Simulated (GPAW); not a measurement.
Entries from a set of simulations; values are calculated unless marked as measured.

## CN in line between two Os chains: transmission at several levels

The cell holds 16 atoms: 14 Os, 1 C and 1 N. Its edges and angles: a = 9.000 Å, b = 9.000 Å, c = 34.293 Å, α = 90.0°, β = 90.0°, γ = 90.0°. Regions: left lead, 7 atoms (7 Os); channel, 2 atoms (1 C and 1 N); right lead, 7 atoms (7 Os). Vacuum lies along a and b. The structure is stacked along c, and the current runs across the ab planes.

```
method                                             : GPAW LCAO, PAW setups; Landauer transmission from Green's functions with principal layers (ASE), zero bias (and 1 further level or step)
program                                            : GPAW 26.7.0
settings of one run                                : DZP basis, PBE, grid spacing 0.18 Å, smearing width 0.1 eV, energies (-2, 2, 0.05) eV, broadening 0.0001 eV, 1×1×3 SCF mesh, 10 k-points along the leads, period 11.4 Å, temperature 300 K, bias (0.1, 0.2, 0.5, 1, 1.5, 2) V
cost                                               : 6 runs, 17 min in all on 1 thread of Arm Neoverse V1, shared host (the runs of this entry)
notes                                              : The geometry was built from estimated bond lengths and not relaxed, so the numbers describe this model structure. The run had no spin polarisation, so a magnetic state, which chains and small molecules with open shells often have, wasn’t tested. Spin-orbit coupling is left out, which matters for the heavy atoms here. The currents use the zero-bias T(E) throughout, which holds only while the bias is small against the distance to the nearest feature.
conductance                                        : 1.96 G₀
transmission at the Fermi level, mean of the spins : 1.96
```

In the dzp basis the junction conducts 1.96 G₀ at 300 K, with T = 1.96 a spin at the Fermi level; the sz basis reaches that conductance within 10 %. At the Fermi level the three most open eigenchannels pass 0.94, 0.94 and 0.080.

[Logs are printed without paths, hosts, clocks, repeated set-up lines and the standing remarks that a program may print on its own settings, such as how far it seeks lower states.]

[Hosts, paths, dates, database ids (printed as entryN), source tags and the programs' standing remarks are cut or masked in the printed files.]
